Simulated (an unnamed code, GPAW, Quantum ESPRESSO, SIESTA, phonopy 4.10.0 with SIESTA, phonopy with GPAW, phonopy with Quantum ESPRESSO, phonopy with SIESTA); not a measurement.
# BiB (Fm-3m): phonons from several programs, part 3 of 3

How far do programs and bases agree on the phonons of BiB (Fm-3m)?

Quantum ESPRESSO 7.5; DFT LDA, scalar-relativistic, plane waves, JTH PAW pseudopotentials (first level; the others are named where they enter).

So far. Step 9 (Side by side: Quantum ESPRESSO LDA JTH PAW 40 (own …): The largest difference on the solved modes is 6.2 cm⁻¹, 1.6 % of the first level's highest frequency, between 240 and 234 cm⁻¹ as paired by rank.

The structure was built from a prototype and need not be the compound's stable phase.

## 12. From forces to phonons, SIESTA LDA TZP (own cell) (continued)

Level of this step: DFT LDA, numerical atomic orbitals (TZP), PseudoDojo norm-conserving pseudopotentials converted to PSML (phonopy 4.10.0 with SIESTA).

Frequencies (cm⁻¹) at each irreducible wavevector; negative means imaginary. Frequencies by wavevector:

| q (fractions) | star | mode 1 | mode 2 | mode 3 | mode 4 | mode 5 | mode 6 |
| --- | --- | --- | --- | --- | --- | --- | --- |
| 0 0 0 | 1 | 0 | 0 | 0 | 220.1 | 220.1 | 220.1 |
| -0.5 0 0 | 4 | 61.45 | 61.45 | 119.5 | 264.7 | 264.7 | 363.4 |
| -0.5 -0.5 0 | 3 | 68.02 | 68.02 | 117.9 | 253 | 253 | 283 |

The highest mode goes from 381 cm⁻¹ in the first level to 363 cm⁻¹, in a cell 1.2 % larger, which alone would push it that way.

## 13. The two compared: Quantum ESPRESSO LDA JTH PAW 40 (own cell) and SIESTA LDA TZP (own cell)

Modes are paired by rank here, not by symmetry.

Numbers from this step:

* root-mean-square difference: 14.65 cm⁻¹
* largest difference: 19.8 cm⁻¹
* root-mean-square difference on the path: 13.2 cm⁻¹
* largest difference on the path: 19.8 cm⁻¹

The 12 of 15 modes that differ most. Frequencies side by side:

| q (reciprocal lattice) | mode | Quantum ESPRESSO LDA JTH PAW 40 (own cell) (cm⁻¹) | SIESTA LDA TZP (own cell) (cm⁻¹) |
| --- | --- | --- | --- |
| 0 0 0 | 4 | 239.9 | 220.1 |
| 0 0 0 | 5 | 239.9 | 220.1 |
| 0 0 0 | 6 | 239.9 | 220.1 |
| -0.5 0 0 | 3 | 118.5 | 119.5 |
| -0.5 0 0 | 4 | 282.6 | 264.7 |
| -0.5 0 0 | 5 | 282.6 | 264.7 |
| -0.5 0 0 | 6 | 381.2 | 363.4 |
| -0.5 -0.5 0 | 1 | 68.74 | 68.02 |
| -0.5 -0.5 0 | 3 | 115.2 | 117.9 |
| -0.5 -0.5 0 | 4 | 271.4 | 253 |
| -0.5 -0.5 0 | 5 | 271.4 | 253 |
| -0.5 -0.5 0 | 6 | 302.8 | 283 |

Lines: Quantum ESPRESSO LDA JTH PAW 40 (own cell). The phonon branches at the labelled points (cm⁻¹):

| point | branch 1 | branch 2 | branch 3 | branch 4 | branch 5 | branch 6 |
| --- | --- | --- | --- | --- | --- | --- |
| Γ | 0 | 0 | 0 | 240 | 240 | 240 |
| halfway | 51 | 51 | 89 | 274 | 274 | 288 |
| X | 69 | 69 | 115 | 271 | 271 | 303 |
| halfway | 70 | 77 | 113 | 271 | 283 | 305 |
| U | 70 | 92 | 105 | 271 | 308 | 310 |
| K | 70 | 92 | 105 | 271 | 308 | 310 |
| halfway | 51 | 61 | 93 | 258 | 290 | 322 |
| Γ | 0 | 0 | 0 | 240 | 240 | 240 |
| halfway | 44 | 44 | 86 | 262 | 262 | 318 |
| L | 61 | 61 | 118 | 283 | 283 | 381 |
| halfway | 68 | 81 | 110 | 276 | 293 | 350 |
| W | 82 | 96 | 96 | 285 | 304 | 304 |
| halfway | 76 | 78 | 110 | 278 | 284 | 306 |
| X | 69 | 69 | 115 | 271 | 271 | 303 |

The same for SIESTA LDA TZP (own cell):

| point | branch 1 | branch 2 | branch 3 | branch 4 | branch 5 | branch 6 |
| --- | --- | --- | --- | --- | --- | --- |
| Γ | 0 | 0 | 0 | 220 | 220 | 220 |
| X | 68 | 68 | 118 | 253 | 253 | 283 |
| U | 71 | 94 | 107 | 252 | 290 | 291 |
| K | 71 | 94 | 107 | 252 | 290 | 291 |
| Γ | 0 | 0 | 0 | 220 | 220 | 220 |
| L | 62 | 62 | 120 | 265 | 265 | 363 |
| W | 84 | 98 | 98 | 266 | 285 | 285 |
| X | 68 | 68 | 118 | 253 | 253 | 283 |

The first set of phonon branches as a text plot (rows in cm⁻¹):

```
    373 |                                       *****
    357 |                                     **     **
    341 |                    **              *
    326 |                 ***  **           *          **
    310 |          ************  *                       ********
    294 |      ****     *      ** *        *         ****  ***
    278 |     **************     * *      *   *******************
    262 |   ***             ***** ***    * ***
    246 |****                    **********
    230 |
    214 |
    199 |
    183 |
    167 |
    151 |
    135 |
    119 |          *****                        ******        ***
    103 |       ***     ********             ***      ********
     87 |      *        **  **  **          *         ********
     71 |    **   **************  *        *       *******   ****
     56 |   *  ***            **** *     **  ********
     40 |  * **                  ****   *  **
     24 | ***                      **** ***
      8 |**                          ***
         Γ           X   K             Γ         L        W     X
```

Differences on the mesh leave out the acoustic modes at Γ and count each listed wavevector once.

The largest difference on the solved modes is 19.8 cm⁻¹, 5.2 % of the first level's highest frequency, between 240 and 220 cm⁻¹ as paired by rank.

## 14. All levels side by side

Results are set side by side.

No LO-TO term in any row. Ladder, by row:

| level | volume (Å³/atom) | highest (cm⁻¹) | mean of the real modes (cm⁻¹) | deepest imaginary point, path included (cm⁻¹; 0: none) | zero-point energy (eV/cell) | supercell |
| --- | --- | --- | --- | --- | --- | --- |
| Quantum ESPRESSO LDA JTH PAW 40 (own cell) | 17.2 | 381.2 | 186.5 | 0 | 0.06938 | 2x2x2 |
| GPAW LDA 650 (own cell) | 17.18 | 378.8 | 184.6 | 0 | 0.06867 | 2x2x2 |
| SIESTA LDA TZP (own cell) | 17.41 | 363.4 | 177.7 | 0 | 0.06608 | 2x2x2 |

The highest mode spans 363.4 to 381.2 cm⁻¹ over the rows.

## 15. Results

```json
{
 "space group after relaxation": "Fm-3m",
 "highest optical zone-centre mode (no LO-TO term) (first level)": "239.9 cm⁻¹",
 "lowest mode on the q mesh (acoustic ones at the zone centre apart) (first level)": "61.1 cm⁻¹",
 "zero-point energy per atom (first level)": "34.7 meV",
 "heat capacity at 300 K (first level)": "22.9 J/(mol atoms K)",
 "highest frequency, Quantum ESPRESSO LDA JTH PAW 40 (own cell)": "381.2 cm⁻¹",
 "highest frequency, GPAW LDA 650 (own cell)": "378.8 cm⁻¹",
 "highest frequency, SIESTA LDA TZP (own cell)": "363.4 cm⁻¹"
}
```

**Reading.** Each in its own relaxed cell, GPAW LDA 650 misses Quantum ESPRESSO LDA JTH PAW 40 by 0.94 %, and SIESTA LDA TZP, the farthest, misses it by 3.8 % of its highest frequency (root mean square). With Quantum ESPRESSO LDA, BiB is stable on the wavevectors solved, and its spectrum reaches 381 cm⁻¹. GPAW LDA 650 (own cell) and SIESTA LDA TZP (own cell) stand 3.0 % apart by the same measure. Where modes are paired by rank, a crossing of modes can hide larger changes than these shares show. These are harmonic frequencies at zero temperature: anharmonic shifts and linewidths and thermal expansion are left out. Spin-orbit coupling is left out, which can matter for the heavy elements here. In a metal the frequencies hang on the k mesh and the smearing, most of all near Kohn anomalies. The unnamed code's run uses PAW files made for PBE under another functional. The q mesh stands for a supercell only 7.3 Å across, so branches between the solved wavevectors are rough. The structure is a hypothetical one, built on a prototype. The electrons are smeared by 0.1 eV in the forces, which acts like an electron temperature; in a metal or semimetal, modes can move by several per cent with it and with the k mesh.

Measured cost of this study's runs, whether or not they are used above (LDA, BiB), on shared hosts:

| program | run | atoms | k-mesh | cutoff | basis | supercell | hardware | wall time |
| --- | --- | --- | --- | --- | --- | --- | --- | --- |
| unnamed code | SCF | 2 | 6×6×6 | 420 eV | – | – | 4 threads of AMD EPYC 9R45 (Zen 5) | 0.18 s |

[Host names and launcher messages were left out of these logs when they were recorded.]

[Logs are printed without paths, hosts, clocks, repeated set-up lines and the standing remarks that a program may print on its own settings, such as how far it seeks lower states.]

[Hosts, paths, dates, database ids (printed as entryN), source tags and the programs' standing remarks are cut or masked in the printed files.]
